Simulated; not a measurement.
# Antifluorite-type Li2O, size series (96 atoms): a short ab initio trajectory, part 2 of 2

Wanted: a short trajectory of antifluorite-type Li2O, size series (96 atoms) with its pair distributions.

Kohn-Sham DFT, PBE, PAW (set soft_2), plane waves.

The cell: 32 O and 64 Li. The Brillouin zone is sampled at Γ only, in a cell whose shortest periodic width is 9 Å.

So far. Step 2 (Dynamics at 600 K): Over the second half of 400 fs the temperature averages 527 K, rising from about 467 to 581 K (means over the first and last quarter of that half). The conserved energy stays within 0.15 meV/atom, peak to peak. From first frame to last Li has the largest mean square displacement, 0.053 Å² at the end; the farthest move is 0.45 Å. The count of bonds goes from 256 in the first frame to 255 in the last, by one set of cutoffs: 1 pairs passed out of them and 0 came within.

### Step 3. Distances and neighbours late in the run

The g(r) is a mean over the second half; what follows it is taken at the last frame.

Density 2.03 g/cm³, 8.164 Å³ an atom.

Mean of 14 frames. g(r), total and by pair (bins of 0.1 Å):

| r (Å) | total | Li-Li | Li-O | O-O |
| --- | --- | --- | --- | --- |
| 1.55 | 0.00 | 0.00 | 0.00 | 0.00 |
| 1.65 | 0.02 | 0.00 | 0.05 | 0.00 |
| 1.75 | 0.43 | 0.00 | 0.96 | 0.00 |
| 1.85 | 1.82 | 0.01 | 4.09 | 0.00 |
| 1.95 | 2.74 | 0.04 | 6.13 | 0.00 |
| 2.05 | 2.35 | 0.50 | 4.79 | 0.00 |
| 2.15 | 1.85 | 1.73 | 2.43 | 0.00 |
| 2.25 | 1.78 | 3.13 | 0.87 | 0.00 |
| 2.35 | 1.55 | 3.26 | 0.24 | 0.00 |
| 2.45 | 0.74 | 1.61 | 0.06 | 0.00 |
| 2.55 | 0.27 | 0.58 | 0.02 | 0.00 |
| 2.65 | 0.06 | 0.14 | 0.00 | 0.00 |
| 2.75 | 0.01 | 0.03 | 0.00 | 0.00 |
| 2.85 | 0.06 | 0.14 | 0.00 | 0.00 |
| 2.95 | 0.23 | 0.49 | 0.00 | 0.15 |
| 3.05 | 0.78 | 1.39 | 0.00 | 1.50 |
| 3.15 | 1.53 | 2.13 | 0.00 | 5.25 |
| 3.25 | 2.02 | 2.64 | 0.00 | 7.66 |
| 3.35 | 1.58 | 2.19 | 0.05 | 5.32 |
| 3.45 | 0.87 | 1.32 | 0.18 | 1.80 |
| 3.55 | 0.58 | 0.53 | 0.72 | 0.29 |
| 3.65 | 1.16 | 0.31 | 2.29 | 0.07 |
| 3.75 | 1.96 | 0.43 | 3.99 | 0.01 |
| 3.85 | 2.32 | 0.89 | 4.34 | 0.00 |
| 3.95 | 1.81 | 1.16 | 2.92 | 0.00 |
| 4.05 | 1.03 | 1.15 | 1.18 | 0.00 |
| 4.15 | 0.46 | 0.70 | 0.33 | 0.00 |
| 4.25 | 0.17 | 0.34 | 0.04 | 0.01 |
| 4.35 | 0.12 | 0.23 | 0.00 | 0.12 |
| 4.45 | 0.29 | 0.47 | 0.00 | 0.70 |
| 4.55 | 0.52 | 0.72 | 0.01 | 1.71 |
| 4.65 | 0.60 | 0.76 | 0.11 | 1.91 |
| 4.75 | 0.58 | 0.62 | 0.47 | 0.84 |
| 4.85 | 0.88 | 0.61 | 1.33 | 0.18 |
| 4.95 | 1.50 | 1.07 | 2.29 | 0.03 |
| 5.05 | 1.86 | 1.74 | 2.44 | 0.00 |
| 5.15 | 1.67 | 2.10 | 1.66 | 0.00 |
| 5.25 | 1.14 | 1.87 | 0.69 | 0.04 |
| 5.35 | 0.75 | 1.40 | 0.22 | 0.33 |
| 5.45 | 0.79 | 1.34 | 0.06 | 1.47 |
| 5.55 | 1.14 | 1.66 | 0.03 | 3.49 |
| 5.65 | 1.35 | 1.74 | 0.16 | 4.53 |
| 5.75 | 1.31 | 1.44 | 0.66 | 3.36 |
| 5.85 | 1.17 | 0.79 | 1.53 | 1.21 |

Bonds by pair of elements; cutoffs follow the first minimum of g(r), held within bounds set by covalent radii, and pairs that aren't listed don't count as bonded:

| pair A-B | cutoff (Å) | bonds | mean length (Å) | spread (Å) | shortest (Å) | B about A | A about B |
| --- | --- | --- | --- | --- | --- | --- | --- |
| Li-O | 2.58 | 255 | 2.00 | 0.135 | 1.73 | 3.98 | 7.97 |

How many atoms have how many bonded neighbours:

| element | mean | 3 | 4 | 7 | 8 |
| --- | --- | --- | --- | --- | --- |
| Li | 3.98 | 1 | 63 | 0 | 0 |
| O | 7.97 | 0 | 0 | 1 | 31 |

Bond angles, per cent of each kind in bins of 5°:

| angle (°) | Li-O-Li | O-Li-O |
| --- | --- | --- |
| 55–60 | 0.6 | 0.0 |
| 60–65 | 5.0 | 0.0 |
| 65–70 | 14.1 | 0.0 |
| 70–75 | 15.1 | 0.0 |
| 75–80 | 6.6 | 0.0 |
| 80–85 | 1.6 | 0.0 |
| 85–90 | 0.1 | 0.0 |
| 90–95 | 0.3 | 0.0 |
| 95–100 | 2.9 | 5.8 |
| 100–105 | 6.8 | 22.8 |
| 105–110 | 13.4 | 25.2 |
| 110–115 | 10.6 | 29.4 |
| 115–120 | 6.8 | 11.3 |
| 120–125 | 1.7 | 3.7 |
| 125–130 | 0.3 | 1.8 |
| 130–135 | 0.0 | 0.0 |
| 135–140 | 0.0 | 0.0 |
| 140–145 | 0.0 | 0.0 |
| 145–150 | 0.0 | 0.0 |
| 150–155 | 0.0 | 0.0 |
| 155–160 | 0.3 | 0.0 |
| 160–165 | 1.0 | 0.0 |
| 165–170 | 4.3 | 0.0 |
| 170–175 | 5.6 | 0.0 |
| 175–180 | 3.0 | 0.0 |

Bond angles (no mean is given where the spread exceeds 20°):

| angle | count | mean (°) | spread (°) |
| --- | --- | --- | --- |
| Li-O-Li | 889 | - | - |
| O-Li-O | 381 | 109 | 6.4 |

Bond length by coordination (bonds to H left out):

| element | coordination | atoms | mean bond length (Å) |
| --- | --- | --- | --- |
| Li | 3 | 1 | 1.98 |
| Li | 4 | 63 | 2.00 |
| O | 7 | 1 | 1.95 |
| O | 8 | 31 | 2.01 |

First main peaks of g(r), for some of the pairs, lie near 2.32 Å (Li-Li), 1.97 Å (Li-O) and 3.23 Å (O-O). Counting bonds as in the table, 98 % of Li atoms have 4 and 97 % of O atoms have 8 bonded neighbours.

### Step 4. Single point at the last frame

The last frame is solved again with fuller output, to read the electronic structure of a thermally displaced geometry.

input.yaml

```yaml
crystal:
  lattice:
    - [9.22, 0.0, 0.0]
    - [0.0, 9.22, 0.0]
    - [0.0, 0.0, 9.22]
  atoms:
    - { symbol: O, position: [0.00307, 0.01064, 0.00156] }
    - { symbol: Li, position: [0.10502, 0.12664, 0.115] }
    - { symbol: Li, position: [0.35665, 0.39521, 0.37103] }
    - { symbol: O, position: [0.98656, 0.25303, 0.24735] }
    [... 86 atom lines left out ...]
    - { symbol: O, position: [0.75764, 0.48191, 0.75431] }
    - { symbol: Li, position: [0.86723, 0.59106, 0.88479] }
    - { symbol: Li, position: [0.64177, 0.88996, 0.61962] }
    - { symbol: O, position: [0.75645, 0.75029, 0.5055] }
    - { symbol: Li, position: [0.88804, 0.89454, 0.61365] }
    - { symbol: Li, position: [0.61824, 0.60977, 0.85294] }
kpoints:
  mp_grid: { grid: [1, 1, 1] }
hamiltonian:
  xc: pbe
scf:
  occupations: { method: fixed }
output:
  forces: true
  stress: true
  populations: intrinsic
  dos:
    method: { smearing: { sigma: 0.15 } }
    de: 0.1
    projected: { site_lists: { Li: [Li], O: [O] } }
  eigenvalues: true
  write_density: true
  write_potential: true
  volumetric_format: npy
  elf: true
```

Run with:

```
$ dft run input.yaml --threads 4 --pin off --max-ram 8192MiB --backend cpu --events-out ev --progress --plain --runs-dir out
```

Numbers of over 12 decimals in the logs are rounded to 6 here.

The program printed:

```text
[...]
Crystal: 96 atoms, lattice volume = 783.777 Å³
Basis set: ecut = 420 eV, 15419 PW (Γ), exchange–correlation on 128×128×128 points (8 copies of the dense FFT grid, shifted against one another)
Bands: 288, of which v1, the nominal top of the filled ones, is band 192 counted from 1 (191 counted from 0)
Symmetry: 1 space group operations
[...]
k-points: 1
[...]
SCF iter   1: F=—  HF=-31347.724123 eV  |F-HF|=—  |Δ(HF+E_count)|=         —  Δρ=1.09e-3  dr2=9.63e-3  ethr=1.77e-3  ⟨swp⟩=4.0  Hψ=1012  notcnv=0  defer=93
[...]
SCF iter   7: F=-31347.710739 eV  HF=-31347.710739 eV  |F-HF|=4.48e-8  |Δ(HF+E_count)|=   2.11e-7  Δρ=3.42e-6  dr2=9.07e-8  ethr=2.60e-11  ⟨swp⟩=20.0  Hψ=2894  notcnv=0
SCF 1 converged in 7 iterations: F = -31347.710739 eV  dr2 = 9.07e-8
[...]
SCF converged after 7 iterations
Free energy (F): -31347.710739 eV
[...]
Internal energy: -31347.710739 eV  (E = F + TS)
E sigma→0 (E₀):  -31347.710739 eV
Fermi energy:    3.156257 eV
[...]
--- Forces (eV/Å), atoms counted from 1 ---
  atom   1  O     -0.73151362    -0.81028128    -0.49981481
  atom   2  Li     0.57152433     0.03257778     0.60222009
  atom   3  Li     0.73989757    -0.74103629     0.16406998
  atom   4  O      0.25222541    -0.18111182    -0.05167243
  atom   5  Li    -0.44508479     0.52447923     1.10738491
  atom   6  Li    -0.65551092    -0.52159073     0.35619893
  atom   7  O      0.73264556     0.11996096     0.29951120
  atom   8  Li     1.15266624    -0.95106418    -0.31934439
  atom   9  Li     0.15567159     0.52288845    -1.18913013
  atom  10  O      0.40338291     0.48124621    -0.32028352
  atom  11  Li    -0.71870287    -0.93425288     1.53674183
  atom  12  Li    -1.42401529    -0.44637679    -0.22730466
  atom  13  O      0.47405717    -0.49531995     0.35777310
  atom  14  Li    -0.01395936    -0.00455709     0.46397102
[...]
atom  95  Li     0.08619978    -0.59027869     0.38034658
  atom  96  Li     0.02636439     0.27816786     0.75672134
  max |Σ_I F_I| component: 7.15e-5 eV/Å
--- Stress (GPa, compression-positive) ---
        3.982906       0.104255      -0.051316
        0.104246       3.720817      -0.273794
       -0.051310      -0.273800       4.054854
  P = ⅓ Tr σ = 3.9195 GPa (39.195 kbar)
--- Band table (eV) ---
[...]
--- intrinsic populations: 96 sites ---
  site symbol       q [e]
     0      O      7.4560
     1     Li      2.2719
     2     Li      2.2744
[...]
95     Li      2.2826
  spilling = 0.000000 (of n_electrons = 384.000000)
```

Wall time 9.1 s (4 threads of Arm Neoverse V2, shared host); peak memory 0.93 GiB.

The run gave:

```
free energy                                      : -31347.7107 eV
free energy per atom                             : -326.5387 eV/atom
SCF cycles                                       : 7
pressure                                         : 3.92 GPa
r.m.s. force component                           : 0.6196 eV/Å
longest force                                    : 2.134 eV/Å
Fermi energy                                     : 3.156 eV
gap (highest filled to lowest empty level) : 4.691 eV
```

Neighbours are counted within 2.58 Å (Li-O), the cutoffs taken from the dynamics.

Length of the force by element and coordination:

| element | coordination | atoms | mean length of the force (eV/Å) | spread | least | most |
| --- | --- | --- | --- | --- | --- | --- |
| Li | all | 64 | 0.942 | 0.410 | 0.164 | 2.13 |
| Li | 3 | 1 | 0.906 | 0 | 0.906 | 0.906 |
| Li | 4 | 63 | 0.943 | 0.413 | 0.164 | 2.13 |
| O | all | 32 | 1.07 | 0.434 | 0.289 | 2.05 |
| O | 7 | 1 | 0.767 | 0 | 0.767 | 0.767 |
| O | 8 | 31 | 1.08 | 0.437 | 0.289 | 2.05 |

Intrinsic-atomic-orbital charges by element and coordination:

| element | coordination | atoms | mean charge (e) | spread | least | most |
| --- | --- | --- | --- | --- | --- | --- |
| Li | all | 64 | 0.725 | 0.0042 | 0.715 | 0.734 |
| Li | 3 | 1 | 0.715 | 0 | 0.715 | 0.715 |
| Li | 4 | 63 | 0.725 | 0.004 | 0.716 | 0.734 |
| O | all | 32 | -1.45 | 0.0091 | -1.47 | -1.42 |
| O | 7 | 1 | -1.45 | 0 | -1.45 | -1.45 |
| O | 8 | 31 | -1.45 | 0.0093 | -1.47 | -1.42 |

Density of states as counts of states in windows of 1 eV (from the Fermi level), total and the larger projections:

| from (eV) | to (eV) | total | O p | Li s |
| --- | --- | --- | --- | --- |
| -14 | -4 | 0.0 | 0.0 | 0.0 |
| -4 | -3 | 3.0 | 2.3 | 0.6 |
| -3 | -2 | 36.6 | 30.1 | 4.7 |
| -2 | -1 | 83.4 | 75.4 | 5.8 |
| -1 | 0 | 66.4 | 63.7 | 0.9 |
| 0 | 1 | 2.7 | 2.6 | 0.0 |
| 1 | 4 | 0.0 | 0.0 | 0.0 |
| 4 | 5 | 7.0 | 0.2 | 2.1 |

With fixed occupations the program's Fermi level is the highest filled level; weight inside the gap is the broadening of levels at its edges.

Between -26 and -14 eV lie 64 more states.

The stored curve holds about 256 of the 384 electrons; the rest, give or take the few that broadening carries across the Fermi level, lie in deeper levels below its range.

The levels nearest the highest filled one (over half full), pooled over k-points and spins:

| level less the highest filled one (eV) | occupation |
| --- | --- |
| -0.342 | 2 |
| -0.288 | 2 |
| -0.271 | 2 |
| -0.112 | 2 |
| -0.0717 | 2 |
| 0 | 2 |
| 4.69 | 0 |
| 4.71 | 0 |
| 4.75 | 0 |
| 4.94 | 0 |
| 5.64 | 0 |
| 5.75 | 0 |

ELF in the bc plane at fractional x = 0.375, with atoms of Li within 0.2 Å of it. It is the smooth field of the valence electrons, not physical close to the nuclei.

Ten even steps from '0' (0.21 × 1e-1) to '9' (9.73 × 1e-1), each cell a mean:
```
42000342000253011013200024
20131010362021188101002101
00697000796000188100049810
10484010252000011000039710
42000143100012100012101103
65200355310123200023310035
64100244200022101002310025
31131021023001038600101102
00497000299300059710007820
00385010178200003201107820
31010133111012100034301101
53100355300134310145520014
43100134200134200035420014
21034001013111024102101101
00189400059500079500018830
00057200048400047201018830
32000133101023200013301101
43101354200256520035531013
43100344200255300025531003
21021022000022035103311200
00498000068200189400007950
00397000189400057200007940
21010132023023100012100101
42001354100255200023310024
```
Columns run along b (9.2 Å), rows up along c (9.2 Å). Atoms in or near the plane, at fractional coordinates: Li at (0.40, 0.37), Li at (0.14, 0.12), Li at (0.15, 0.38), Li at (0.39, 0.10), Li at (0.35, 0.89), Li at (0.13, 0.62), Li at (0.12, 0.87), Li at (0.37, 0.62), Li at (0.88, 0.36), Li at (0.61, 0.13), Li at (0.62, 0.38), Li at (0.89, 0.12), Li at (0.87, 0.87), Li at (0.63, 0.65) and more.

Valence density in the bc plane at fractional x = 0.375, with atoms of Li within 0.2 Å of it. It is the smooth field of the valence electrons, not physical close to the nuclei.

Values in e/Å³, 13 rows by 16 columns, each cell a mean:
```
0.1 0.3 0.4 0.1 0.2 0.9 0.4 0.2 0.2 1.8 0.9 0.1 0.1 0.2 0.2 0.1
0.1 2.5 4.1 0.2 0.3 3.8 1.6 0.1 0.2 2.1 1.0 0.1 0.1 2.7 3.6 0.1
0.2 0.3 0.4 0.2 0.2 0.2 0.1 0.1 0.1 0.1 0.1 0.1 0.1 0.5 0.6 0.2
0.3 0.2 0.1 0.2 0.2 0.1 0.1 0.1 0.1 0.2 0.6 0.1 0.1 0.1 0.1 0.2
0.1 1.4 3.5 0.2 0.1 2.1 3.5 0.2 0.1 1.5 4.5 0.4 0.1 1.0 2.7 0.2
0.1 0.5 1.2 0.2 0.1 0.8 1.3 0.1 0.1 0.1 0.3 0.2 0.2 0.7 1.7 0.2
0.2 0.1 0.1 0.1 0.2 0.1 0.1 0.1 0.1 0.1 0.1 0.2 0.2 0.1 0.1 0.2
0.1 0.3 2.9 0.7 0.1 0.4 2.2 0.4 0.1 2.0 2.1 0.1 0.1 0.8 1.8 0.1
0.1 0.3 2.6 0.7 0.1 0.5 2.6 0.5 0.2 1.4 1.4 0.1 0.1 1.6 3.4 0.2
0.2 0.1 0.1 0.2 0.2 0.1 0.1 0.2 0.3 0.1 0.1 0.2 0.2 0.2 0.1 0.1
0.1 0.3 0.9 0.2 0.1 0.2 0.3 0.2 0.2 1.5 1.3 0.1 0.2 0.3 1.0 0.1
0.1 1.2 4.6 0.4 0.1 1.5 4.8 0.5 0.1 2.6 2.3 0.1 0.1 1.2 4.7 0.4
0.1 0.1 0.2 0.2 0.2 0.3 0.6 0.2 0.2 0.1 0.1 0.1 0.1 0.1 0.2 0.1
```
Columns run along b (9.2 Å), rows up along c (9.2 Å). Atoms in or near the plane, at fractional coordinates: Li at (0.40, 0.37), Li at (0.14, 0.12), Li at (0.15, 0.38), Li at (0.39, 0.10), Li at (0.35, 0.89), Li at (0.13, 0.62), Li at (0.12, 0.87), Li at (0.37, 0.62), Li at (0.88, 0.36), Li at (0.61, 0.13), Li at (0.62, 0.38), Li at (0.89, 0.12), Li at (0.87, 0.87), Li at (0.63, 0.65) and more.

Mean intrinsic-atomic-orbital charges: Li +0.72, O -1.45 e.

Local excerpt of 12 atoms (numbers count through the whole input) about Li44, which has 3 bonded neighbours where the commonest count for Li is 4; x, y, z are measured from there.

| atom | x | y | z | distance (Å) | bonds | intrinsic-atomic-orbital charge (e) | Fx | Fy | Fz (eV/Å) |
| --- | --- | --- | --- | --- | --- | --- | --- | --- | --- |
| Li44 | 0.00 | 0.00 | 0.00 | 0.00 | 3 | 0.71 | -0.29 | 0.26 | -0.82 |
| O73 | 1.35 | -1.10 | 0.84 | 1.93 | 8 | -1.46 | -0.15 | 1.24 | -0.51 |
| O34 | -1.12 | 1.37 | 0.91 | 1.99 | 8 | -1.44 | 0.86 | -0.03 | -0.54 |
| O43 | -1.20 | -0.83 | -1.41 | 2.03 | 8 | -1.42 | 1.65 | -0.31 | 0.20 |
| Li30 | 0.22 | 0.10 | 2.07 | 2.08 | 4 | 0.72 | 0.09 | 1.30 | 0.23 |
| Li48 | -2.24 | 0.41 | -0.27 | 2.29 | 4 | 0.72 | -0.01 | -0.88 | -0.46 |
| Li15 | 0.33 | -2.32 | -0.21 | 2.36 | 4 | 0.72 | -0.38 | 0.63 | -0.50 |
| Li42 | 0.28 | 0.31 | -2.40 | 2.44 | 4 | 0.72 | -0.62 | -0.11 | -0.52 |
| Li96 | 2.43 | 0.08 | -0.52 | 2.49 | 4 | 0.72 | 0.03 | 0.28 | 0.76 |
| Li39 | 0.13 | 2.47 | -0.41 | 2.50 | 4 | 0.72 | 0.26 | 0.01 | 0.16 |
| O88 | 1.48 | 1.43 | -1.60 | 2.60 | 7 | -1.45 | -0.29 | -0.70 | 0.08 |
| Li11 | 0.19 | -1.99 | 1.77 | 2.67 | 4 | 0.72 | -0.72 | -0.93 | 1.54 |

The column of bonds counts only the pairs Li-O within 2.58 Å; other neighbours, such as metal atoms beside each other in a compound, aren't counted, and periodic images can show an atom twice.

### Step 5. Another try, on a changed input

A doubtful change is made on purpose, to see how the program answers.

This step: Kohn-Sham DFT, PBE, PAW (set soft_2), localised support functions (medium).

input.yaml, the sections that differ from step 4:

```yaml
scf:
  occupations: { method: fixed }
  eigensolver: { kind: { support_functions: { accuracy: medium, spacing: 0.45 } } }
  max_iter: 60
output:
  forces: true
# crystal, kpoints, hamiltonian: as in step 4
```

The program printed:

```text
Warning: scf.eigensolver.kind.support_functions: disabling space-group detection — the functions' gradient is summed over unrotated k-points, so no spatial operation reduces the k-mesh or symmetrises the density; time reversal is kept, so that k and −k are solved as one point where they differ and the mesh holds both, and exact exchange and, on two spinor components, a DFT+U term hold to it where the run has them: [...]
Warning: basis.ecutwfc = 464 eV, auto-derived: no grid that the accuracy of the support functions lays serves the files at the lower one that their records recommend; a deck with other species or settings can derive another value
settings of this run that can trade accuracy for cost: scf.eigensolver.kind.support_functions [...]
[...]
Crystal: 96 atoms, lattice volume = 783.777 Å³
Basis set: ecut = 464 eV, 17845 PW (Γ), exchange–correlation on 144×144×144 points (8 copies of the dense FFT grid, shifted against one another)
Bands: 231, of which v1, the nominal top of the filled ones, is band 192 counted from 1 (191 counted from 0)
Symmetry: 1 space group operations
k-points: 1
[...]
SCF iter   1: F=—  HF=-31286.899665 eV  |F-HF|=—  |Δ(HF+E_count)|=         —  Δρ=7.39e-2  dr2=1.97e1  ethr=1.00e-1
[...]
SCF iter  11: F=-31307.639520 eV  HF=-31307.639520 eV  |F-HF|=1.98e-8  |Δ(HF+E_count)|=   3.49e-4  Δρ=7.67e-6  dr2=5.05e-7  ethr=1.89e-9
SCF 1 converged in 11 iterations: F = -31307.642269 eV  dr2 = 5.05e-7
[...]
SCF converged after 11 iterations
Stability not checked: this state was not tested for a lower state beside it, because the mixer in use, unlike msr1, does not test its closes by its own steps (another_mixer; see scf.mixing.algorithm and scf.lower_state_search)
Free energy (F): -31307.642269 eV
[...]
Internal energy: -31307.642269 eV  (E = F + TS)
E sigma→0 (E₀):  -31307.642269 eV
Fermi energy:    3.229033 eV
[...]
--- Forces (eV/Å), atoms counted from 1 ---
  atom   1  O      0.25147983     1.16250136    -0.00450448
  atom   2  Li     0.59512451     0.04046869     0.55573335
  atom   3  Li     0.71981237    -0.75552442     0.16685735
  atom   4  O     -1.45769470     0.93325016    -1.00391800
  atom   5  Li    -0.53231035     0.45841382     1.17216018
  atom   6  Li    -0.68780081    -0.42783395     0.28593404
  atom   7  O     -0.63331213     2.11903751     0.46803038
  atom   8  Li     1.14101054    -1.04341750    -0.32601521
  atom   9  Li     0.16885371     0.46562005    -1.23548170
  atom  10  O     -0.30464277    -1.12073839     0.94500356
  atom  11  Li    -0.81803703    -0.92689742     1.56915678
  atom  12  Li    -1.43177878    -0.45481060    -0.23670525
  atom  13  O      0.89071244     1.12809899    -1.20737025
  atom  14  Li    -0.04638910    -0.03947238     0.38628193
[...]
atom  95  Li     0.15985842    -0.60558719     0.34196680
  atom  96  Li    -0.03474769     0.21219289     0.79102907
  max |Σ_I F_I| component: 1.25e1 eV/Å
--- Band table (eV) ---
[...]
guard bands above this table: 31 of the run's 231 bands (output.publish_guard_bands: true publishes all)
[...]
```

It took 58 s on 4 threads; peak memory 1.8 GiB; 3.7 min of CPU time.

The program notes that the band table was not solved further than the SCF left it, the forces don't sum to zero within tolerance and the grid leaves an egg-box force.

The run converged on the changed input; its numbers don't describe the system as set up.

The fault in the input: a grid far too coarse (support_functions.accuracy = "medium" and support_functions.spacing = 0.45). The fix is to leave the spacing at the level's default.

How far it lies from the reference, the single point at the last frame:

* r.m.s. difference of force components: 868.2 meV/Å
* longest difference of force vectors: 3183 meV/Å
* force difference over r.m.s. force: 140.1 %
* energy difference: 417.4 meV/atom
* gap difference: -0.0729 eV

### Step 6. What came out

| Item | Value |
| --- | --- |
| mean temperature, second half | 527.4 K |
| temperature swing, second half | 61.28 K |
| slope of the conserved energy against time, by least squares | 0.1877 meV/atom/ps |
| free energy per atom | -326.5387 eV/atom |
| density | 2.026 g/cm³ |
| pressure | 3.92 GPa |
| r.m.s. force component | 0.6196 eV/Å |
| gap (highest filled to lowest empty level) | 4.691 eV |
| wall time of the 3 DFT runs | 18 min |

What this shows: Over the second half of 400 fs the temperature averages 527 K, rising from about 467 to 581 K (means over the first and last quarter of that half). The conserved energy stays within 0.15 meV/atom, peak to peak. The count of bonds goes from 256 in the first frame to 255 in the last, by one set of cutoffs: 1 pairs passed out of them and 0 came within. The run spans 0.40 ps, too short for its means to be equilibrium values. Counting bonds as in the table, 98 % of Li atoms have 4 and 97 % of O atoms have 8 bonded neighbours. The highest filled and lowest empty levels differ by 4.69 eV at Γ alone; the mesh holds the band edges only if they fold onto it, so the gap at this level can be narrower or closed, while semilocal functionals tend to narrow gaps against experiment.

Caveats: The pressure of 3.9 GPa is that of one thermal frame at a volume set beforehand, without the kinetic term.

[Logs are printed without paths, hosts, clocks, repeated set-up lines and the standing remarks that a program may print on its own settings, such as how far it seeks lower states.]

[Hosts, paths, dates, database ids (printed as entryN), source tags and the programs' standing remarks are cut or masked in the printed files.]
